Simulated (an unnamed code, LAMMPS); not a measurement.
# Glassy 53P2O5-24SrO-24Li2O (mol %) (83 atoms) under strain, part 2 of 4

Aim: relax glassy 53P2O5-24SrO-24Li2O (mol %) (83 atoms), then change its volume and shape to read moduli from the stress.

unnamed code; Kohn-Sham DFT, PBE, PAW (set soft_2), plane waves.

The cell: 18 P, 4 Sr, 8 Li and 53 O. The quench rate of 20 K/ps is many orders above laboratory rates. The starting topology of bonds comes from the classical model. The Brillouin zone is sampled at Γ only.

So far. Step 2 (Single point at the start): The r.m.s. force at the start is 1.1 eV/Å.

## Step 3: Cell and atoms relaxed

Cell and atoms are freed together, to release stress as well as forces.

File input.yaml:

```yaml
crystal:
  lattice:
    - [10.40597, 0.0, 0.0]
    - [0.0, 10.40597, 0.0]
    - [0.0, 0.0, 10.40597]
  atoms:
    [... the 83 atom lines of step 2 ...]
kpoints:
  mp_grid: { grid: [1, 1, 1] }
hamiltonian:
  xc: pbe
scf:
  occupations: { method: fixed }
output:
  forces: true
relax:
  f_tol: 0.05
  max_steps: 150
  cell: {}
```

On the command line:

```console
> dft run input.yaml --threads 4 --pin off --max-ram 8192MiB --backend cpu --events-out ev --progress --plain --runs-dir out
```

Numbers of over 12 decimals in the logs are rounded to 6 here.

The program printed:

```text
[...]
Crystal: 83 atoms, lattice volume = 1126.802 Å³
Basis set: ecut = 420 eV, 22119 PW (Γ), exchange–correlation on 144×144×144 points (8 copies of the dense FFT grid, shifted against one another)
Bands: 319, of which v1, the nominal top of the filled ones, is band 236 counted from 1 (235 counted from 0)
Symmetry: 1 space group operations
[...]
k-points: 1
[...]
SCF iter   1: F=—  HF=-59537.879901 eV  |F-HF|=—  |Δ(HF+E_count)|=         —  Δρ=3.56e-3  dr2=1.86e-1  ethr=1.77e-3  ⟨swp⟩=8.0  Hψ=1182  notcnv=0  defer=81
[...]
SCF iter   9: F=-59537.853091 eV  HF=-59537.853091 eV  |F-HF|=5.27e-8  |Δ(HF+E_count)|=   3.04e-7  Δρ=2.26e-6  dr2=5.72e-8  ethr=2.12e-11  ⟨swp⟩=4.0  Hψ=1203  notcnv=0
SCF 1 converged in 9 iterations: F = -59537.853091 eV  dr2 = 5.72e-8
[...]
relax step   1: F+E_penalty+E_count = -59537.85309063 eV  Δ(F+E_penalty+E_count) = +0.000e0 eV  max|allowed force component| = 3.936e0 eV/Å  Δτ_max = 0.0000 Å  P = +2.478 GPa  Ω = 1126.802 Å³  (9 SCF iters, dr2 threshold 1.00e-7 eV, accepted)
[... from here on, the SCF cycles and remarks between the steps are left out ...]
relax step   2: F+E_penalty+E_count = -59541.02610917 eV  Δ(F+E_penalty+E_count) = -3.173e0 eV  max|allowed force component| = 2.768e0 eV/Å  Δτ_max = 0.1949 Å  P = +1.964 GPa  Ω = 1106.471 Å³  energy of the carried Pulay correction = +6.801e-2 eV  (8 SCF iters, dr2 threshold 8.30e-6 eV, accepted)
relax step   3: F+E_penalty+E_count = -59543.27510210 eV  Δ(F+E_penalty+E_count) = -2.249e0 eV  max|allowed force component| = 1.121e0 eV/Å  Δτ_max = 0.1989 Å  P = +0.418 GPa  Ω = 1097.090 Å³  energy of the carried Pulay correction = +9.981e-2 eV  (8 SCF iters, dr2 threshold 8.30e-6 eV, accepted)
relax step   4: F+E_penalty+E_count = -59544.01237316 eV  Δ(F+E_penalty+E_count) = -7.373e-1 eV  max|allowed force component| = 8.222e-1 eV/Å  Δτ_max = 0.1944 Å  P = -0.290 GPa  Ω = 1103.953 Å³  energy of the carried Pulay correction = +7.652e-2 eV  (8 SCF iters, dr2 threshold 8.30e-6 eV, accepted)
relax step   5: F+E_penalty+E_count = -59544.48702964 eV  Δ(F+E_penalty+E_count) = -4.747e-1 eV  max|allowed force component| = 8.958e-1 eV/Å  Δτ_max = 0.1961 Å  P = -0.224 GPa  Ω = 1107.076 Å³  energy of the carried Pulay correction = +6.597e-2 eV  (8 SCF iters, dr2 threshold 8.30e-6 eV, accepted)
relax step   6: F+E_penalty+E_count = -59544.86379469 eV  Δ(F+E_penalty+E_count) = -3.768e-1 eV  max|allowed force component| = 5.376e-1 eV/Å  Δτ_max = 0.1957 Å  P = -0.190 GPa  Ω = 1109.507 Å³  energy of the carried Pulay correction = +5.778e-2 eV  (7 SCF iters, dr2 threshold 8.30e-6 eV, accepted)
relax step   7: F+E_penalty+E_count = -59545.14848579 eV  Δ(F+E_penalty+E_count) = -2.847e-1 eV  max|allowed force component| = 2.997e-1 eV/Å  Δτ_max = 0.1952 Å  P = -0.088 GPa  Ω = 1110.813 Å³  energy of the carried Pulay correction = +5.338e-2 eV  (7 SCF iters, dr2 threshold 8.30e-6 eV, accepted)
relax step   8: F+E_penalty+E_count = -59545.30154298 eV  Δ(F+E_penalty+E_count) = -1.531e-1 eV  max|allowed force component| = 5.521e-1 eV/Å  Δτ_max = 0.1945 Å  P = -0.267 GPa  Ω = 1116.144 Å³  energy of the carried Pulay correction = +3.550e-2 eV  (8 SCF iters, dr2 threshold 5.61e-6 eV, accepted)
relax step   9: F+E_penalty+E_count = -59545.43287474 eV  Δ(F+E_penalty+E_count) = -1.313e-1 eV  max|allowed force component| = 6.626e-1 eV/Å  Δτ_max = 0.1544 Å  P = +0.295 GPa  Ω = 1118.149 Å³  energy of the carried Pulay correction = +2.880e-2 eV  (7 SCF iters, dr2 threshold 8.30e-6 eV, accepted)
relax step  10: F+E_penalty+E_count = -59545.54429483 eV  Δ(F+E_penalty+E_count) = -1.114e-1 eV  max|allowed force component| = 4.026e-1 eV/Å  Δτ_max = 0.1343 Å  P = +0.001 GPa  Ω = 1118.565 Å³  energy of the carried Pulay correction = +2.741e-2 eV  (7 SCF iters, dr2 threshold 8.30e-6 eV, accepted)
relax step  11: F+E_penalty+E_count = -59545.62743907 eV  Δ(F+E_penalty+E_count) = -8.314e-2 eV  max|allowed force component| = 3.902e-1 eV/Å  Δτ_max = 0.1600 Å  P = -0.229 GPa  Ω = 1125.723 Å³  energy of the carried Pulay correction = +3.579e-3 eV  (7 SCF iters, dr2 threshold 8.30e-6 eV, accepted)
relax step  12: F+E_penalty+E_count = -59545.73366887 eV  Δ(F+E_penalty+E_count) = -1.062e-1 eV  max|allowed force component| = 4.549e-1 eV/Å  Δτ_max = 0.1948 Å  P = -0.024 GPa  Ω = 1125.938 Å³  energy of the carried Pulay correction = +2.868e-3 eV  (7 SCF iters, dr2 threshold 8.30e-6 eV, accepted)
relax step  13: F+E_penalty+E_count = -59545.87491449 eV  Δ(F+E_penalty+E_count) = -1.412e-1 eV  max|allowed force component| = 4.937e-1 eV/Å  Δτ_max = 0.1952 Å  P = -0.151 GPa  Ω = 1128.661 Å³  energy of the carried Pulay correction = -6.155e-3 eV  (7 SCF iters, dr2 threshold 8.30e-6 eV, accepted)
[...]
relax step  69: F+E_penalty+E_count = -59548.65958102 eV  Δ(F+E_penalty+E_count) = -3.439e-1 eV  max|allowed force component| = 4.929e-2 eV/Å  Δτ_max = 0.0000 Å  P = +0.405 GPa  Ω = 1139.656 Å³  stress off target by 1.22e0 GPa  SCF on the basis re-selected at this cell (its energy is not comparable with the rows above)  (8 SCF iters)
[...]
relax step  72: F+E_penalty+E_count = -59548.71963495 eV  Δ(F+E_penalty+E_count) = +1.408e-3 eV  max|allowed force component| = 2.353e-1 eV/Å  Δτ_max = 0.2000 Å  P = +0.057 GPa  Ω = 1154.437 Å³  energy of the carried Pulay correction = -5.616e-2 eV  (8 SCF iters, dr2 threshold 2.55e-6 eV, rejected (line search))
relax step  73: F+E_penalty+E_count = -59548.74462957 eV  Δ(F+E_penalty+E_count) = -2.359e-2 eV  max|allowed force component| = 6.744e-2 eV/Å  Δτ_max = 0.0974 Å  P = +0.032 GPa  Ω = 1156.014 Å³  energy of the carried Pulay correction = -6.182e-2 eV  (11 SCF iters, accepted)
[...]
relax step  75: F+E_penalty+E_count = -59548.74660092 eV  Δ(F+E_penalty+E_count) = -2.412e-3 eV  max|allowed force component| = 4.702e-2 eV/Å  Δτ_max = 0.0144 Å  P = -0.010 GPa  Ω = 1157.825 Å³  energy of the carried Pulay correction = -6.927e-2 eV  (6 SCF iters, dr2 threshold 5.99e-7 eV, accepted)
relax step  76: F+E_penalty+E_count = -59548.85276350 eV  Δ(F+E_penalty+E_count) = -1.062e-1 eV  max|allowed force component| = 4.670e-2 eV/Å  Δτ_max = 0.0000 Å  P = +0.057 GPa  Ω = 1157.825 Å³  stress off target by 3.20e-1 GPa  SCF on the basis re-selected at this cell (its energy is not comparable with the rows above)  (8 SCF iters)
relax step  77: F+E_penalty+E_count = -59548.85807791 eV  Δ(F+E_penalty+E_count) = -5.314e-3 eV  max|allowed force component| = 7.765e-2 eV/Å  Δτ_max = 0.0668 Å  P = -0.010 GPa  Ω = 1161.790 Å³  energy of the carried Pulay correction = -1.354e-2 eV  (8 SCF iters, dr2 threshold 2.56e-7 eV, accepted)
relax step  78: F+E_penalty+E_count = -59548.85935826 eV  Δ(F+E_penalty+E_count) = -1.280e-3 eV  max|allowed force component| = 7.470e-2 eV/Å  Δτ_max = 0.0292 Å  P = +0.010 GPa  Ω = 1162.520 Å³  energy of the carried Pulay correction = -1.602e-2 eV  (7 SCF iters, dr2 threshold 3.77e-7 eV, accepted)
relax step  79: F+E_penalty+E_count = -59548.85816908 eV  Δ(F+E_penalty+E_count) = +1.189e-3 eV  max|allowed force component| = 5.944e-2 eV/Å  Δτ_max = 0.0178 Å  P = +0.009 GPa  Ω = 1163.704 Å³  energy of the carried Pulay correction = -2.021e-2 eV  (7 SCF iters, dr2 threshold 3.49e-7 eV, accepted)
relax step  80: F+E_penalty+E_count = -59548.85768962 eV  Δ(F+E_penalty+E_count) = +4.795e-4 eV  max|allowed force component| = 4.398e-2 eV/Å  Δτ_max = 0.0302 Å  P = -0.030 GPa  Ω = 1164.988 Å³  energy of the carried Pulay correction = -2.480e-2 eV  (7 SCF iters, dr2 threshold 2.21e-7 eV, accepted)
relax step  81: F+E_penalty+E_count = -59548.85789543 eV  Δ(F+E_penalty+E_count) = -2.058e-4 eV  max|allowed force component| = 4.633e-2 eV/Å  Δτ_max = 0.0338 Å  P = -0.039 GPa  Ω = 1165.799 Å³  energy of the carried Pulay correction = -2.774e-2 eV  (9 SCF iters, dr2 threshold 9.63e-9 eV, accepted)
relax step  82: F+E_penalty+E_count = -59548.85652179 eV  Δ(F+E_penalty+E_count) = +1.374e-3 eV  max|allowed force component| = 4.537e-2 eV/Å  Δτ_max = 0.0298 Å  P = -0.025 GPa  Ω = 1166.717 Å³  energy of the carried Pulay correction = -3.105e-2 eV  (9 SCF iters, dr2 threshold 1.02e-8 eV, accepted)
relax step  83: F+E_penalty+E_count = -59548.89567226 eV  Δ(F+E_penalty+E_count) = -3.915e-2 eV  max|allowed force component| = 4.559e-2 eV/Å  Δτ_max = 0.0000 Å  P = -0.007 GPa  Ω = 1166.717 Å³  stress off target by 8.88e-2 GPa  SCF on the basis re-selected at this cell (its energy is not comparable with the rows above)  (6 SCF iters)
relax step  84: F+E_penalty+E_count = -59548.89466589 eV  Δ(F+E_penalty+E_count) = +1.006e-3 eV  max|allowed force component| = 4.852e-2 eV/Å  Δτ_max = 0.0326 Å  P = -0.014 GPa  Ω = 1167.908 Å³  energy of the carried Pulay correction = -3.889e-3 eV  (9 SCF iters, dr2 threshold 1.97e-8 eV, accepted)
relax step  85: F+E_penalty+E_count = -59548.89852614 eV  Δ(F+E_penalty+E_count) = -3.860e-3 eV  max|allowed force component| = 4.850e-2 eV/Å  Δτ_max = 0.0000 Å  P = -0.013 GPa  Ω = 1167.908 Å³  stress off target by 2.19e-2 GPa  SCF on the basis re-selected at this cell (its energy is not comparable with the rows above)  (6 SCF iters)
[...]
SCF converged after 6 iterations
Free energy (F): -59548.898526 eV
[...]
Internal energy: -59548.898526 eV  (E = F + TS)
E sigma→0 (E₀):  -59548.898526 eV
Fermi energy:    2.971346 eV
[...]
Σ components = -59548.898526   (vs F -59548.898526, Δ=0.00e0)
--- Forces (eV/Å), atoms counted from 1 ---
  atom   1  P      0.00848375    -0.01357153    -0.01035230
  atom   2  P     -0.01232201    -0.00225698    -0.00270526
  atom   3  P      0.01570388    -0.01208563    -0.01755433
  atom   4  P     -0.03122068    -0.01429259     0.03789426
[...]
atom  83  O      0.00833240     0.01890312     0.02223320
  max |Σ_I F_I| component: 1.94e-5 eV/Å
--- Stress (GPa, compression-positive) ---
       -0.012304       0.000229      -0.010015
        0.000231      -0.021404      -0.002027
       -0.010011      -0.002030      -0.004561
  P = ⅓ Tr σ = -0.0128 GPa (-0.128 kbar)
--- Relaxed structure (81 steps of the walk, 79 accepted, 4 SCFs on fresh bases) ---
  F+E_penalty+E_count = -59548.89852614 eV   max|allowed force component| = 4.850e-2 eV/Å   (the final SCF, on the basis selected at the relaxed cell)
  cell:  # Å, volume = 1167.9081 Å³
    - [11.044584, 0.379679, -0.898796]
    - [0.379679, 10.338865, -0.046276]
    - [-0.898796, -0.046276, 10.313994]
  atoms:
    - { symbol: P, position: [0.152308, 0.459260, 0.091570] }
    - { symbol: P, position: [0.439564, 0.057976, 0.373721] }
    - { symbol: P, position: [0.043371, 0.965853, 0.560996] }
    - { symbol: P, position: [0.166359, 0.515886, 0.630261] }
[...]
- { symbol: O, position: [0.00122266, 0.703002, 0.327651] }
```

Run time: 13 min. Hardware: 4 threads of Arm Neoverse V1, shared host; peak memory 1.3 GiB; 50 min of CPU time.

The relaxation converged after 81 steps, with a largest force component of 0.049 eV/Å.

## Step 4: Single point at the relaxed geometry

One more single point at the end of the walk gives the fuller output and checks the residual forces.

File input.yaml:

```yaml
crystal:
  lattice:
    - [11.04458, 0.37968, -0.8988]
    - [0.37968, 10.33887, -0.04628]
    - [-0.8988, -0.04628, 10.31399]
  atoms:
    - { symbol: P, position: [0.15231, 0.45926, 0.09157] }
    - { symbol: P, position: [0.43956, 0.05798, 0.37372] }
    - { symbol: P, position: [0.04337, 0.96585, 0.561] }
    - { symbol: P, position: [0.16636, 0.51589, 0.63026] }
    - { symbol: P, position: [0.34423, 0.81522, 0.94159] }
    - { symbol: P, position: [0.09762, 0.75947, 0.77115] }
    [... 71 atom lines left out ...]
    - { symbol: O, position: [0.10611, 0.52938, 0.22408] }
    - { symbol: O, position: [0.60949, 0.60126, 0.64751] }
    - { symbol: O, position: [0.16546, 0.93176, 0.52502] }
    - { symbol: O, position: [0.41171, 0.14254, 0.75615] }
    - { symbol: O, position: [0.17686, 0.10766, 0.16336] }
    - { symbol: O, position: [0.00122, 0.703, 0.32765] }
kpoints:
  mp_grid: { grid: [1, 1, 1] }
hamiltonian:
  xc: pbe
scf:
  occupations: { method: fixed }
output:
  forces: true
  stress: true
  populations: true
  dos:
    method: { smearing: { sigma: 0.15 } }
    de: 0.1
    projected: { site_lists: { Li: [Li], O: [O], P: [P], Sr: [Sr] } }
  eigenvalues: true
  write_density: true
  write_potential: true
  volumetric_format: npy
```

The program printed:

```text
[...]
Crystal: 83 atoms, lattice volume = 1167.908 Å³
Basis set: ecut = 420 eV, 22851 PW (Γ), exchange–correlation on 150×144×144 points (8 copies of the dense FFT grid, shifted against one another)
Bands: 319, of which v1, the nominal top of the filled ones, is band 236 counted from 1 (235 counted from 0)
Symmetry: 1 space group operations
[...]
k-points: 1
[...]
SCF iter   1: F=—  HF=-59548.886575 eV  |F-HF|=—  |Δ(HF+E_count)|=         —  Δρ=2.44e-3  dr2=8.94e-2  ethr=1.77e-3  ⟨swp⟩=8.0  Hψ=1367  notcnv=0  defer=81
[...]
SCF iter   9: F=-59548.898523 eV  HF=-59548.898523 eV  |F-HF|=2.58e-8  |Δ(HF+E_count)|=   6.50e-8  Δρ=1.90e-6  dr2=4.10e-8  ethr=2.12e-11  ⟨swp⟩=34.0  Hψ=4090  notcnv=0
SCF 1 converged in 9 iterations: F = -59548.898523 eV  dr2 = 4.10e-8
[...]
SCF converged after 9 iterations
Free energy (F): -59548.898523 eV
[...]
Internal energy: -59548.898523 eV  (E = F + TS)
E sigma→0 (E₀):  -59548.898523 eV
Fermi energy:    2.971135 eV
[...]
--- Forces (eV/Å), atoms counted from 1 ---
  atom   1  P      0.00641185    -0.01423795    -0.00982853
  atom   2  P     -0.00987278    -0.00546618    -0.00233315
  atom   3  P      0.01499121    -0.00736542    -0.01824042
  atom   4  P     -0.03454849    -0.01712782     0.03892307
  atom   5  P     -0.00052592     0.01371079    -0.01181545
  atom   6  P     -0.02885790     0.00379685     0.00473102
  atom   7  P     -0.02323611    -0.02264008     0.00323271
  atom   8  P     -0.00185261    -0.01874514    -0.00899731
  atom   9  P      0.02516626     0.02016438    -0.01138673
  atom  10  P      0.00900773    -0.01048016    -0.00395201
  atom  11  P     -0.02062856     0.02342978     0.00401160
  atom  12  P     -0.00435466     0.01498720    -0.01078339
  atom  13  P     -0.02250844    -0.04803972     0.01834815
  atom  14  P      0.00437780     0.01986701    -0.00984398
[...]
atom  82  O     -0.00763343     0.00965716    -0.00399649
  atom  83  O      0.00887720     0.01925591     0.02239369
  max |Σ_I F_I| component: 5.87e-5 eV/Å
--- Stress (GPa, compression-positive) ---
       -0.013282       0.000487      -0.010062
        0.000488      -0.021558      -0.002757
       -0.010059      -0.002760      -0.006731
  P = ⅓ Tr σ = -0.0139 GPa (-0.139 kbar)
--- Band table (eV) ---
[...]
--- Löwdin populations: 83 sites ---
  site symbol       q [e]
     0      P      2.8682
     1      P      2.8379
     2      P      2.8554
[...]
82      O      6.7259
  spilling = 0.016590 (of n_electrons = 472.000000)
```

It took 23 s on 4 threads; peak memory 1.4 GiB; 84 s of CPU time.

Numbers from this run:

* free energy: -59548.8985 eV
* free energy per atom: -717.4566 eV/atom
* SCF cycles: 9
* pressure: -0.01386 GPa
* r.m.s. force component: 0.0123 eV/Å
* longest force: 0.05613 eV/Å
* Fermi energy: 2.971 eV
* gap (highest filled to lowest empty level): 4.111 eV
* spilling of the projection: 0.01659

## Step 5: Volume -3 %

The relaxed cell is scaled evenly and the atoms are relaxed again; the stress at the end gives one point of P(V).

input.yaml, the sections that differ from step 4:

```yaml
crystal:
  lattice:
    - [10.93301, 0.37584, -0.88972]
    - [0.37584, 10.23443, -0.04581]
    - [-0.88972, -0.04581, 10.2098]
  atoms:
    [... the 83 atom lines of step 4 ...]
output:
  forces: true
  eigenvalues: true
  stress: true
relax:
  f_tol: 0.05
  max_steps: 70
# kpoints, hamiltonian, scf: as in step 4
```

The program printed:

```text
Warning: output.stress: scf.convergence.dr2_threshold = 1e-7 eV (the SCF's general default) is looser than the 8.3e-9 eV advised for a printed stress (1e-10 eV for each atom of the cell: 83). What an SCF threshold leaves in a stress goes as its square root, and in the free energy as the threshold itself, and one threshold admits the most on a small cell: [...]
[...]
Crystal: 83 atoms, lattice volume = 1132.870 Å³
Basis set: ecut = 420 eV, 22135 PW (Γ), exchange–correlation on 150×144×144 points (8 copies of the dense FFT grid, shifted against one another)
Bands: 319, of which v1, the nominal top of the filled ones, is band 236 counted from 1 (235 counted from 0)
Symmetry: 1 space group operations
[...]
k-points: 1
[...]
SCF iter   1: F=—  HF=-59548.424710 eV  |F-HF|=—  |Δ(HF+E_count)|=         —  Δρ=2.54e-3  dr2=9.11e-2  ethr=1.77e-3  ⟨swp⟩=8.0  Hψ=1265  notcnv=0  defer=80
[...]
SCF iter   5: F=—  HF=-59548.432613 eV  |F-HF|=—  |Δ(HF+E_count)|=   5.84e-5  Δρ=1.15e-4  dr2=1.34e-4  ethr=1.31e-7  ⟨swp⟩=3.0  Hψ=508  notcnv=0  defer=81
SCF iter   6: F=-59548.432615 eV  HF=-59548.432618 eV  |F-HF|=3.47e-6  |Δ(HF+E_count)|=   4.55e-6  Δρ=4.23e-5  dr2=1.66e-5  ethr=1.32e-8  ⟨swp⟩=23.0  Hψ=2843  notcnv=0
SCF 1 converged in 6 iterations: F = -59548.432615 eV  dr2 = 1.66e-5
[...]
relax step   1: F+E_penalty+E_count = -59548.43261454 eV  Δ(F+E_penalty+E_count) = +0.000e0 eV  max|allowed force component| = 8.902e-1 eV/Å  Δτ_max = 0.0000 Å  (6 SCF iters, dr2 threshold 6.25e-5 eV, accepted)
[...]
relax step   2: F+E_penalty+E_count = -59548.66888789 eV  Δ(F+E_penalty+E_count) = -2.363e-1 eV  max|allowed force component| = 4.361e-1 eV/Å  Δτ_max = 0.0464 Å  (6 SCF iters, dr2 threshold 4.95e-5 eV, accepted)
[...]
relax step   3: F+E_penalty+E_count = -59548.77244726 eV  Δ(F+E_penalty+E_count) = -1.036e-1 eV  max|allowed force component| = 1.452e-1 eV/Å  Δτ_max = 0.0456 Å  (6 SCF iters, dr2 threshold 1.19e-5 eV, accepted)
relax step   4: F+E_penalty+E_count = -59548.51561218 eV  Δ(F+E_penalty+E_count) = +2.568e-1 eV  max|allowed force component| = 1.041e0 eV/Å  Δτ_max = 0.1964 Å  (10 SCF iters, rejected (line search))
relax step   5: F+E_penalty+E_count = -59548.79740385 eV  Δ(F+E_penalty+E_count) = -2.496e-2 eV  max|allowed force component| = 6.499e-2 eV/Å  Δτ_max = 0.0541 Å  (10 SCF iters, accepted)
relax step   6: F+E_penalty+E_count = -59548.80029759 eV  Δ(F+E_penalty+E_count) = -2.894e-3 eV  max|allowed force component| = 7.117e-2 eV/Å  Δτ_max = 0.0184 Å  (7 SCF iters, accepted)
relax step   7: F+E_penalty+E_count = -59548.80302694 eV  Δ(F+E_penalty+E_count) = -2.729e-3 eV  max|allowed force component| = 6.597e-2 eV/Å  Δτ_max = 0.0176 Å  (7 SCF iters, accepted)
relax step   8: F+E_penalty+E_count = -59548.80534811 eV  Δ(F+E_penalty+E_count) = -2.321e-3 eV  max|allowed force component| = 5.270e-2 eV/Å  Δτ_max = 0.0227 Å  (6 SCF iters, dr2 threshold 3.74e-6 eV, accepted)
[...]
relax step   9: F+E_penalty+E_count = -59548.80669025 eV  Δ(F+E_penalty+E_count) = -1.342e-3 eV  max|allowed force component| = 3.819e-2 eV/Å  Δτ_max = 0.0134 Å  (7 SCF iters, accepted)
SCF converged after 7 iterations
Free energy (F): -59548.806690 eV
[...]
Internal energy: -59548.806690 eV  (E = F + TS)
E sigma→0 (E₀):  -59548.806690 eV
Fermi energy:    3.289538 eV
[...]
Σ components = -59548.806690   (vs F -59548.806690, Δ=0.00e0)
--- Forces (eV/Å), atoms counted from 1 ---
  atom   1  P      0.00071871     0.01130277    -0.02125700
  atom   2  P      0.02489982    -0.01598795    -0.00489652
  atom   3  P      0.00513065     0.00844586     0.00221294
  atom   4  P     -0.02484570    -0.01710961     0.01540603
[...]
atom  83  O     -0.00788885    -0.00768658     0.01299394
  max |Σ_I F_I| component: 7.29e-5 eV/Å
--- Stress (GPa, compression-positive) ---
        0.997467       0.046006       0.128303
        0.046008       0.613226       0.095719
        0.128305       0.095716       0.814280
  P = ⅓ Tr σ = 0.8083 GPa (8.083 kbar)
--- Band table (eV) ---
[...]
--- Relaxed structure (9 steps of the walk, 8 accepted, 0 SCFs on fresh bases) ---
  F+E_penalty+E_count = -59548.80669025 eV   max|allowed force component| = 3.819e-2 eV/Å
  atoms:
    - { symbol: P, position: [0.150261, 0.459648, 0.085310] }
    - { symbol: P, position: [0.445380, 0.057942, 0.370334] }
    - { symbol: P, position: [0.042116, 0.971416, 0.555614] }
    - { symbol: P, position: [0.166264, 0.517160, 0.629695] }
[...]
- { symbol: O, position: [-0.000797424, 0.703529, 0.326074] }
```

Wall time 2.1 min (4 threads); peak memory 1.4 GiB.

The program notes that the SCF threshold is loose for the stress.

The relaxation converged after 9 steps, 0.374 eV below its start, with a largest force component of 0.038 eV/Å.

Volume -3 %: the energy stands 0.0918 eV above that of the reference, at a pressure of 0.808 GPa.

[end of part 2 of 4]

[Logs are printed without paths, hosts, clocks, repeated set-up lines and the standing remarks that a program may print on its own settings, such as how far it seeks lower states.]

[Hosts, paths, dates, database ids (printed as entryN), source tags and the programs' standing remarks are cut or masked in the printed files.]
